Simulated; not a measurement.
**Simulated STM of Os(0001)-(√3×√3)R30°-La, fcc site**

Wanted: filled- and empty-state images of Os(0001)-(√3×√3)R30°-La, fcc site.

Program: an electronic-structure code. Level of theory: plane-wave DFT, PBE, built-in PAW, in the first sound run; inputs show where later runs differ. Results are calculated unless marked as measured.

## Step 1: The structure

The cell holds 13 atoms: 12 Os and 1 La. Its edges and angles: a = 4.746 Å, b = 4.746 Å, c = 26.701 Å, α = 90.0°, β = 90.0°, γ = 60.0°. Vacuum lies along c.

## Step 2: Relaxation

The structure is relaxed first, because levels and dipoles at a surface follow the positions of the outer atoms.

input.yaml

```yaml
crystal:
  lattice:
    - [4.7458192127, 0.0, 0.0]
    - [2.3729096064, 4.11, 0.0]
    - [0.0, 0.0, 26.7006665908]
  atoms:
    - { symbol: Os, position: [0.0, 0.33333333, 0.3183441122] }
    - { symbol: Os, position: [0.33333333, 0.66666667, 0.3183441122] }
    - { symbol: Os, position: [0.66666667, 0.0, 0.3183441122] }
    - { symbol: Os, position: [0.0, 0.0, 0.3993619397] }
    - { symbol: Os, position: [0.33333333, 0.33333333, 0.3993619397] }
    - { symbol: Os, position: [0.66666667, 0.66666667, 0.3993619397] }
    - { symbol: Os, position: [0.0, 0.33333333, 0.4803797672] }
    - { symbol: Os, position: [0.33333333, 0.66666667, 0.4803797672] }
    - { symbol: Os, position: [0.66666667, 0.0, 0.4803797672] }
    - { symbol: Os, position: [0.0, 0.0, 0.5613975947] }
    - { symbol: Os, position: [0.33333333, 0.33333333, 0.5613975947] }
    - { symbol: Os, position: [0.66666667, 0.66666667, 0.5613975947] }
    - { symbol: La, position: [0.3333333333, 1.0, 0.6816558878] }
kpoints:
  mp_grid: { grid: [7, 7, 1] }
hamiltonian:
  xc: pbe
scf:
  occupations: { method: fermi_dirac, width: 0.1 }
  convergence: { dr2_threshold: 1.0e-08 }
efield:
  axis: 3
  dipole_correction: true
  ramp_position: 0.97
  ramp_width: 0.06
relax:
  f_tol: 0.015
  max_steps: 90
  constraints: [{ sites: [0, 1, 2, 3, 4, 5] }]
output:
  write_potential: true
  write_density: true
  volumetric_format: npy
```

Launch:

```console
$ dft run input.yaml --threads 4 --pin off --max-ram 6144MiB --backend cpu --events-out ev --progress --plain --runs-dir out
```

Numbers of over 12 decimals in the logs are rounded to 6 here.

The log of the run:

```text
Engine: dft, aarch64-unknown-linux-gnu
Pseudopotentials: kind: paw
Pseudopotential: Os, paw, valence charge 16, recommended cutoff 420 eV (normal), Os.paw
Pseudopotential: La, paw, valence charge 11, recommended cutoff 420 eV (normal), La.paw
Functional definition: PBE
  parameter kappa = 0.804
  parameter beta = 0.066725
  exchange = pbe_x(kappa = kappa, mu = beta*pi^2/3)
  correlation = pbe_c(beta = beta)
Crystal: 13 atoms, lattice volume = 520.805 Å³
Basis set: ecut = 420 eV, 10127 PW (Γ), exchange–correlation on 64×64×360 points (8 copies of the dense FFT grid, shifted against one another)
Bands: 122, of which v1, the nominal top of the filled ones, is band 102 counted from 1 (101 counted from 0)
Symmetry: 6 space group operations
Space group: P31m (ITA 157), of the structure as read, at distance tolerance 8.0e-5 Å
k-points: 8 of 49 (time reversal used)
Non-local potential: Os, projectors of the file, l = 0: 3, l = 1: 2, l = 2: 2, l = 3: 1
Non-local potential: La, projectors of the file, l = 0: 3, l = 1: 2, l = 2: 2, l = 3: 3
PAW form: soft (Blöchl's): semilocal exchange-correlation on the pseudo side does not see the compensation charge
PAW one-centre angular grid: Os, 590 points (default); XC on 64 Gauss nodes
PAW one-centre angular grid: La, 590 points (default); XC on 64 Gauss nodes
Initial density: superposition of atomic densities (neutral atoms: chi_scale 0, normalization atom), corrected by the library's trained network
Initial wavefunctions: pseudopotential atomic-orbital guess
Functional: x = pbe(κ = 0.804, μ = 0.219515), c = pbe(β = 0.066725)
SCF iter   1: F=—  HF=-142857.868304 eV  |F-HF|=—  |Δ(HF+E_count)|=         —  Δρ=8.35e-3  dr2=6.00e0  ethr=1.77e-3  p=0.302 e·Å  D=1.05e-1 V/Å  ΔV_dip=-2.80 eV  dr2_dipole=3.70e0  V_vac-E_F(+/−)=2.69/5.49 eV  ⟨swp⟩=8.6  Hψ=4133  notcnv=0
efield: sawtooth ramp at fractional position 0.9700 (set: `efield.ramp_position`, or a place that a band, a saddle search or an elastic batch's reference lends), width 0.0600; the density the first Hamiltonian is built on has a dipole p = 0.302 e·Å; the dipole correction subtracts the counter field D = 1.05e-1 V/Å, which shifts the + side's vacuum level by -2.80 eV against the − side's; the planar-averaged density in the ramp window peaks in size at 8.6e-5 e/Å³
preconditioner: auto → LDOS  [metal: Δε(μ)=0.014 eV  Ē_g=5.246 eV  σ=0.100 eV  W_gap=0.03  n_scr=108 (ndim 8)  ℏωp=16.7 eV  f_vac=0.505  D(μ)=13.47/eV (n_scr^D=96)  β→1.0]
SCF iter   2: F=—  HF=-142857.849984 eV  |F-HF|=—  |Δ(HF+E_count)|=   1.83e-2  Δρ=4.67e-3  dr2=3.37e-1  ethr=1.77e-3  p=0.265 e·Å  D=9.21e-2 V/Å  ΔV_dip=-2.46 eV  dr2_dipole=2.41e-3  V_vac-E_F(+/−)=2.88/5.34 eV  ⟨swp⟩=2.0  Hψ=1209  notcnv=0
SCF iter   3: F=—  HF=-142857.835085 eV  |F-HF|=—  |Δ(HF+E_count)|=   1.49e-2  Δρ=2.12e-3  dr2=1.23e-1  ethr=1.66e-4  p=0.276 e·Å  D=9.60e-2 V/Å  ΔV_dip=-2.56 eV  dr2_dipole=7.64e-2  V_vac-E_F(+/−)=2.86/5.43 eV  ⟨swp⟩=2.2  Hψ=1632  notcnv=0
SCF iter   4: F=—  HF=-142857.826140 eV  |F-HF|=—  |Δ(HF+E_count)|=   8.94e-3  Δρ=1.15e-3  dr2=1.59e-2  ethr=6.07e-5  p=0.270 e·Å  D=9.39e-2 V/Å  ΔV_dip=-2.51 eV  dr2_dipole=6.95e-3  V_vac-E_F(+/−)=2.89/5.40 eV  ⟨swp⟩=2.0  Hψ=1290  notcnv=0
SCF iter   5: F=—  HF=-142857.824894 eV  |F-HF|=—  |Δ(HF+E_count)|=   1.25e-3  Δρ=2.76e-4  dr2=1.34e-3  ethr=7.83e-6  p=0.267 e·Å  D=9.28e-2 V/Å  ΔV_dip=-2.48 eV  dr2_dipole=6.76e-4  V_vac-E_F(+/−)=2.91/5.39 eV  ⟨swp⟩=2.0  Hψ=1506  notcnv=0
SCF iter   6: F=—  HF=-142857.824799 eV  |F-HF|=—  |Δ(HF+E_count)|=   9.52e-5  Δρ=5.28e-5  dr2=4.84e-5  ethr=6.59e-7  p=0.266 e·Å  D=9.25e-2 V/Å  ΔV_dip=-2.47 eV  dr2_dipole=8.19e-8  V_vac-E_F(+/−)=2.92/5.39 eV  ⟨swp⟩=2.1  Hψ=1474  notcnv=0
SCF iter   7: F=—  HF=-142857.824760 eV  |F-HF|=—  |Δ(HF+E_count)|=   3.91e-5  Δρ=2.57e-5  dr2=9.11e-6  ethr=2.38e-8  p=0.265 e·Å  D=9.22e-2 V/Å  ΔV_dip=-2.46 eV  dr2_dipole=5.91e-6  V_vac-E_F(+/−)=2.92/5.39 eV  ⟨swp⟩=2.6  Hψ=1663  notcnv=0
SCF iter   8: F=—  HF=-142857.825272 eV  |F-HF|=—  |Δ(HF+E_count)|=   5.12e-4  Δρ=1.01e-5  dr2=1.85e-6  ethr=4.49e-9  p=0.265 e·Å  D=9.20e-2 V/Å  ΔV_dip=-2.46 eV  dr2_dipole=4.12e-8  V_vac-E_F(+/−)=2.93/5.38 eV  ⟨swp⟩=2.8  Hψ=1578  notcnv=0
SCF iter   9: F=—  HF=-142857.825272 eV  |F-HF|=—  |Δ(HF+E_count)|=   2.39e-7  Δρ=6.08e-6  dr2=1.21e-6  ethr=9.11e-10  p=0.265 e·Å  D=9.20e-2 V/Å  ΔV_dip=-2.46 eV  dr2_dipole=3.74e-7  V_vac-E_F(+/−)=2.93/5.38 eV  ⟨swp⟩=3.2  Hψ=1974  notcnv=0
SCF iter  10: F=—  HF=-142857.825272 eV  |F-HF|=—  |Δ(HF+E_count)|=   7.91e-8  Δρ=3.62e-6  dr2=3.33e-7  ethr=5.95e-10  p=0.265 e·Å  D=9.19e-2 V/Å  ΔV_dip=-2.45 eV  dr2_dipole=1.35e-7  V_vac-E_F(+/−)=2.93/5.38 eV  ⟨swp⟩=2.0  Hψ=1119  notcnv=0
SCF iter  11: F=—  HF=-142857.825272 eV  |F-HF|=—  |Δ(HF+E_count)|=   3.34e-8  Δρ=7.68e-7  dr2=1.03e-8  ethr=1.64e-10  p=0.265 e·Å  D=9.19e-2 V/Å  ΔV_dip=-2.45 eV  dr2_dipole=4.73e-11  V_vac-E_F(+/−)=2.93/5.38 eV  ⟨swp⟩=2.2  Hψ=1366  notcnv=0
SCF iter  12: F=-142857.825272 eV  HF=-142857.825272 eV  |F-HF|=8.15e-10  |Δ(HF+E_count)|=   4.07e-9  Δρ=2.55e-7  dr2=8.65e-10  ethr=4.93e-12  p=0.265 e·Å  D=9.19e-2 V/Å  ΔV_dip=-2.45 eV  dr2_dipole=4.56e-12  V_vac-E_F(+/−)=2.93/5.38 eV  ⟨swp⟩=10.8  Hψ=6973  notcnv=0
SCF 1 converged in 12 iterations: F = -142857.825272 eV  dr2 = 8.65e-10
  greatest PAW one-centre occupation: 1.000 electrons in one spin orbital (limit 2), on the Os atom at site 5 (counted from 0), in its partial waves of l = 0
relax step   1: F+E_penalty+E_count = -142857.82527239 eV  Δ(F+E_penalty+E_count) = +0.000e0 eV  max|allowed force component| = 1.972e0 eV/Å  Δτ_max = 0.0000 Å  (12 SCF iters, accepted)
Initial density: handed on by an earlier stage of this run
Initial wavefunctions: those handed on with the density
iter 1 solved again at ethr=3.82e-4 eV; its pass at ethr=3.10e-3 eV (dr2=7.76e-1 eV) is discarded
SCF iter   1: F=—  HF=-142858.256290 eV  |F-HF|=—  |Δ(HF+E_count)|=         —  Δρ=4.03e-3  dr2=8.55e-1  ethr=3.82e-4  p=0.265 e·Å  D=9.19e-2 V/Å  ΔV_dip=-2.45 eV  dr2_dipole=8.37e-2  V_vac-E_F(+/−)=2.94/5.39 eV  ⟨swp⟩=2.0  Hψ=3012  notcnv=0
efield: sawtooth ramp at fractional position 0.9700 (set: `efield.ramp_position`, or a place that a band, a saddle search or an elastic batch's reference lends), width 0.0600; the density the first Hamiltonian is built on has a dipole p = 0.265 e·Å; the dipole correction subtracts the counter field D = 9.19e-2 V/Å, which shifts the + side's vacuum level by -2.45 eV against the − side's; the planar-averaged density in the ramp window peaks in size at 4.6e-6 e/Å³
[...]
relax step   3: F+E_penalty+E_count = -142858.64929651 eV  Δ(F+E_penalty+E_count) = -4.257e-1 eV  max|allowed force component| = 1.909e0 eV/Å  Δτ_max = 0.1950 Å  (11 SCF iters, accepted)
[...]
relax step   4: F+E_penalty+E_count = -142859.00882770 eV  Δ(F+E_penalty+E_count) = -3.595e-1 eV  max|allowed force component| = 1.416e0 eV/Å  Δτ_max = 0.1958 Å  (11 SCF iters, accepted)
[...]
relax step   5: F+E_penalty+E_count = -142859.19575451 eV  Δ(F+E_penalty+E_count) = -1.869e-1 eV  max|allowed force component| = 6.071e-1 eV/Å  Δτ_max = 0.2000 Å  (10 SCF iters, accepted)
[...]
relax step   6: F+E_penalty+E_count = -142859.22090045 eV  Δ(F+E_penalty+E_count) = -2.515e-2 eV  max|allowed force component| = 8.895e-2 eV/Å  Δτ_max = 0.0829 Å  (10 SCF iters, accepted)
SCF iter   1: F=—  HF=-142859.221072 eV  |F-HF|=—  |Δ(HF+E_count)|=         —  Δρ=3.50e-4  dr2=4.98e-3  ethr=3.79e-5  p=0.312 e·Å  D=1.08e-1 V/Å  ΔV_dip=-2.89 eV  dr2_dipole=7.49e-4  V_vac-E_F(+/−)=2.48/5.37 eV  ⟨swp⟩=2.0  Hψ=1424  notcnv=0
efield: sawtooth ramp at fractional position 0.9700 (set: `efield.ramp_position`, or a place that a band, a saddle search or an elastic batch's reference lends), width 0.0600; the density the first Hamiltonian is built on has a dipole p = 0.312 e·Å; the dipole correction subtracts the counter field D = 1.08e-1 V/Å, which shifts the + side's vacuum level by -2.89 eV against the − side's; the planar-averaged density in the ramp window peaks in size at 1.1e-6 e/Å³
preconditioner: auto → LDOS  [metal: Δε(μ)=0.085 eV  Ē_g=5.685 eV  σ=0.100 eV  W_gap=0.21  n_scr=108 (ndim 8)  ℏωp=16.7 eV  f_vac=0.549  D(μ)=10.87/eV (n_scr^D=82)  β→1.0]
SCF iter   2: F=—  HF=-142859.220921 eV  |F-HF|=—  |Δ(HF+E_count)|=   1.50e-4  Δρ=1.43e-4  dr2=3.28e-4  ethr=2.46e-6  p=0.311 e·Å  D=1.08e-1 V/Å  ΔV_dip=-2.89 eV  dr2_dipole=6.14e-5  V_vac-E_F(+/−)=2.49/5.38 eV  ⟨swp⟩=2.0  Hψ=1564  notcnv=0
SCF iter   3: F=—  HF=-142859.220903 eV  |F-HF|=—  |Δ(HF+E_count)|=   1.89e-5  Δρ=6.68e-5  dr2=6.91e-5  ethr=1.62e-7  p=0.311 e·Å  D=1.08e-1 V/Å  ΔV_dip=-2.89 eV  dr2_dipole=2.00e-6  V_vac-E_F(+/−)=2.49/5.38 eV  ⟨swp⟩=2.9  Hψ=1620  notcnv=0
SCF iter   4: F=—  HF=-142859.220910 eV  |F-HF|=—  |Δ(HF+E_count)|=   7.01e-6  Δρ=1.30e-5  dr2=4.43e-6  ethr=3.40e-8  p=0.311 e·Å  D=1.08e-1 V/Å  ΔV_dip=-2.89 eV  dr2_dipole=3.54e-7  V_vac-E_F(+/−)=2.49/5.38 eV  ⟨swp⟩=3.0  Hψ=1850  notcnv=0
SCF iter   5: F=—  HF=-142859.221397 eV  |F-HF|=—  |Δ(HF+E_count)|=   4.87e-4  Δρ=4.48e-6  dr2=1.39e-7  ethr=2.18e-9  p=0.311 e·Å  D=1.08e-1 V/Å  ΔV_dip=-2.89 eV  dr2_dipole=4.53e-9  V_vac-E_F(+/−)=2.49/5.38 eV  ⟨swp⟩=2.4  Hψ=1607  notcnv=0
SCF iter   6: F=—  HF=-142859.221397 eV  |F-HF|=—  |Δ(HF+E_count)|=   2.27e-7  Δρ=1.89e-6  dr2=4.92e-8  ethr=6.84e-11  p=0.311 e·Å  D=1.08e-1 V/Å  ΔV_dip=-2.89 eV  dr2_dipole=1.96e-9  V_vac-E_F(+/−)=2.49/5.38 eV  ⟨swp⟩=3.1  Hψ=1926  notcnv=0
SCF iter   7: F=-142859.221397 eV  HF=-142859.221397 eV  |F-HF|=2.62e-10  |Δ(HF+E_count)|=   6.19e-8  Δρ=5.51e-7  dr2=4.40e-9  ethr=4.93e-12  p=0.311 e·Å  D=1.08e-1 V/Å  ΔV_dip=-2.89 eV  dr2_dipole=9.72e-10  V_vac-E_F(+/−)=2.49/5.38 eV  ⟨swp⟩=10.0  Hψ=7836  notcnv=0
SCF 7 converged in 7 iterations: F = -142859.221397 eV  dr2 = 4.40e-9
relax step   7: F+E_penalty+E_count = -142859.22139727 eV  Δ(F+E_penalty+E_count) = -4.968e-4 eV  max|allowed force component| = 5.470e-3 eV/Å  Δτ_max = 0.0106 Å  (7 SCF iters, accepted)
NSCF: frozen V_eff on 8 k-points
the band table was solved once a step of the walk had ended and its energy, with any forces and stress, was formed, with the checks that follow a solve (4358 applications of the Hamiltonian). They found nothing against the state; the energy, forces and stress were not computed again (output.eigenvalues in the input reference)
WARN: The output density's exchange-correlation potential varies sharply where the density is thin. Do not read a vacuum level from v_tot or v_xc, or from such a field of the output density. On a cell that repeats whose density bears no net charge and no dipole along the vacuum's axis use v_es (v_loc + v_h of the components); under efield.dipole_correction with no amplitude use v_es + v_field, which holds any externa [...]
SCF converged after 7 iterations
Free energy (F): -142859.221397 eV
Harris-Foulkes:  -142859.221397 eV  (|F-HF|=2.62e-10)
Internal energy: -142858.853102 eV  (E = F + TS)
E sigma→0 (E₀):  -142859.037249 eV
Entropy (-TS):   -0.368296 eV (-28.330 meV/atom)
Fermi energy:    6.890090 eV
Dipole field:    D = 0.108139 V/Å  (p = 0.311240 e·Å, saw-weighted, corrected)
Work function:   Φ+ = 2.4896 eV   Φ− = 5.3770 eV
Levels:          The Fermi level and band energies are counted from a zero that moves with the ramp; work functions are not
--- Per-component energies (eV) ---
  E_band       = -4493.834855
  E_kinetic    = 6923.875438
  E_local      = -371584.712681  (includes V_loc(G=0)·N_el)
  E_nonlocal   = 72.432962
  E_hartree    = 183092.914346
  E_xc         = -3330.968112
  E_vxc        = -3544.120896  (∫ρ·V_xc dr)
  E_paw        = -113556.936004  (= ΣΔE_a)
  E_vpaw       = -2575.776398  (= ΣTr[D̂ρ^β])
  E_aug_tail   = -0.001022  (compensation charges beyond the density's cutoff)
  E_efield     = 0.016829  (sawtooth field / dipole correction)
  E_vefield    = 28.670069  (∫n·V_field dr)
  E_ewald      = 155524.525144
  E_smearing   = -0.368296  (= −TS)
  E_closure    = 0.000000  (closes the sum)
  Σ components = -142859.221397   (vs F -142859.221397, Δ=0.00e0)
--- Forces (eV/Å), atoms counted from 1 ---
  atom   1  Os    -0.01900998     0.03292625     0.55246777
  atom   2  Os    -0.01900998    -0.03292625     0.55246777
  atom   3  Os     0.03801996    -0.00000000     0.55246777
  atom   4  Os    -0.00559063     0.00000000    -0.55191121
  atom   5  Os     0.00279531     0.00484162    -0.55191121
  atom   6  Os     0.00279531    -0.00484162    -0.55191121
  atom   7  Os     0.00273517    -0.00473746    -0.00306669
  atom   8  Os     0.00273517     0.00473746    -0.00306669
  atom   9  Os    -0.00547034     0.00000000    -0.00306669
  atom  10  Os    -0.00214826     0.00000000     0.00189216
  atom  11  Os     0.00107413     0.00186045     0.00189216
  atom  12  Os     0.00107413    -0.00186045     0.00189216
  atom  13  La    -0.00000000    -0.00000000     0.00185810
  max |Σ_I F_I| component: 4.20e-6 eV/Å
--- Band table (eV; the first three rows and the last of 8) ---
  k-point 0: bands = [... 98 lower, 6.1153, 6.1745, 6.6518, 6.6518, 6.7755, 7.3645, 7.3645, 7.5194, ... 16 higher]
  k-point 1: bands = [... 98 lower, 6.0750, 6.2380, 6.3592, 6.6045, 6.7889, 7.1087, 7.3063, 7.5366, ... 16 higher]
  k-point 2: bands = [... 98 lower, 6.2222, 6.2766, 6.3119, 6.6445, 7.0301, 7.0593, 7.1219, 7.2789, ... 16 higher]
  k-point 7: bands = [... 98 lower, 6.8213, 6.8450, 6.8655, 7.0818, 7.3150, 7.4270, 7.4299, 7.4957, ... 16 higher]
--- Relaxed structure (7 steps of the walk, 7 accepted, 0 SCFs on fresh bases) ---
  F+E_penalty+E_count = -142859.22139727 eV   max|allowed force component| = 5.470e-3 eV/Å
  atoms:
    - { symbol: Os, position: [-5.551115123125783e-17, 0.333333, 0.3183441122] }
    - { symbol: Os, position: [0.333333, 0.666667, 0.3183441122] }
    - { symbol: Os, position: [0.666667, 0, 0.3183441122] }
    - { symbol: Os, position: [1.6666666309170166e-9, 0, 0.399362] }
    - { symbol: Os, position: [0.333333, 0.333333, 0.399362] }
    - { symbol: Os, position: [0.666667, 0.666667, 0.399362] }
    - { symbol: Os, position: [-0.000305138, 0.333638, 0.479972] }
    - { symbol: Os, position: [0.333333, 0.666362, 0.479972] }
    - { symbol: Os, position: [0.666972, -1.483433229173273e-19, 0.479972] }
    - { symbol: Os, position: [-0.00465168, -3.3359068390916614e-19, 0.561436] }
    - { symbol: Os, position: [0.333333, 0.337985, 0.561436] }
    - { symbol: Os, position: [0.671318, 0.662015, 0.561436] }
    - { symbol: La, position: [0.333333, 1.0, 0.649524] }
```

Wall time 1.8 min (4 threads of Arm Neoverse V2, shared host); peak memory 1.6 GiB.

Step by step:

```csv
step,energy less that of the first step (eV),largest force component (eV/Å)
1,0.0000,1.9718
2,-0.3984,1.9906
3,-0.8240,1.9095
4,-1.1836,1.4161
5,-1.3705,0.6071
6,-1.3956,0.0889
7,-1.3961,0.0055
```

Forces are held to the 6 operations that the run works with; a distortion that breaks them can't arise in this run.

The atoms that moved most (Å):

```
atom      dx      dy      dz  length
La13   0.000   0.000  -0.858   0.858
Os11   0.011   0.019   0.001   0.022
Os12   0.011  -0.019   0.001   0.022
Os10  -0.022   0.000   0.001   0.022
 Os8  -0.001  -0.001  -0.011   0.011
 Os7  -0.001   0.001  -0.011   0.011
 Os9   0.001   0.000  -0.011   0.011
```

Numbers from this step:

```
energy at zero smearing        : -142859.0372 eV
work function, upper face      : 2.490 eV
work function, lower face      : 5.377 eV
dipole along the normal        : 0.3112 e·Å
step between the vacuum levels : -2.887 eV
```

The relaxation took 7 steps and lowered the energy by 1.4 eV; the largest force on the free atoms ends at 0.0055 eV/Å.

The work function of the upper face is 2.49 eV.

(Continued in part 2 of 3.)

[Logs are printed without paths, hosts, clocks, repeated set-up lines and the standing remarks that a program may print on its own settings, such as how far it seeks lower states.]

[Hosts, paths, dates, database ids (printed as entryN), source tags and the programs' standing remarks are cut or masked in the printed files.]
